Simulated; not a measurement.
Computed results, one entry a study.

```cif
data_assf
_symmetry_space_group_name_H-M 'P3m1'
_symmetry_Int_Tables_number 156
_cell_length_a 3.5041
_cell_length_b 3.5041
_cell_length_c 5.1876
_cell_angle_alpha 90.000
_cell_angle_beta 90.000
_cell_angle_gamma 120.000
_cell_volume 55.16
loop_
_atom_site_label
_atom_site_type_symbol
_atom_site_symmetry_multiplicity
_atom_site_Wyckoff_symbol
_atom_site_fract_x
_atom_site_fract_y
_atom_site_fract_z
_atom_site_occupancy
As1 As 1 a 0.00000 0.00000 0.97745 1
S1 S 1 b 0.33333 0.66667 0.24316 1
F1 F 1 c 0.66667 0.33333 0.76699 1
_calc_subject 'AsSF, from a guessed structure to a relaxed one'
_calc_method 'DFT, r2SCAN, plane-wave PAW, files of the set soft_1, scalar-relativistic, no spin, cell and ions relaxed at zero pressure; PAW set soft_1 (and 1 further level or step)'
_calc_program 'unnamed code'
_calc_settings_of_one_run 'cutoff 500 eV, 8×8×5 k-mesh, Fermi-Dirac occupations, smearing width 0.05 eV, PAW set soft 1'
_calc_cost '2 runs, 23 s in all on 4 threads of Intel Xeon 6975P-C (Granite Rapids), shared host (the runs of this entry)'
_calc_space_group_relaxed 'P3m1'
_calc_conventional_cell 'a = 3.504, b = 3.504, c = 5.188 Å; α = 90.0°, β = 90.0°, γ = 120.0°'
_calc_volume_per_atom '18.39 Å³ (guess 23.73)'
```

[Logs are printed without paths, hosts, clocks, repeated set-up lines and the standing remarks that a program may print on its own settings, such as how far it seeks lower states.]

[Hosts, paths, dates, database ids (printed as entryN), source tags and the programs' standing remarks are cut or masked in the printed files.]
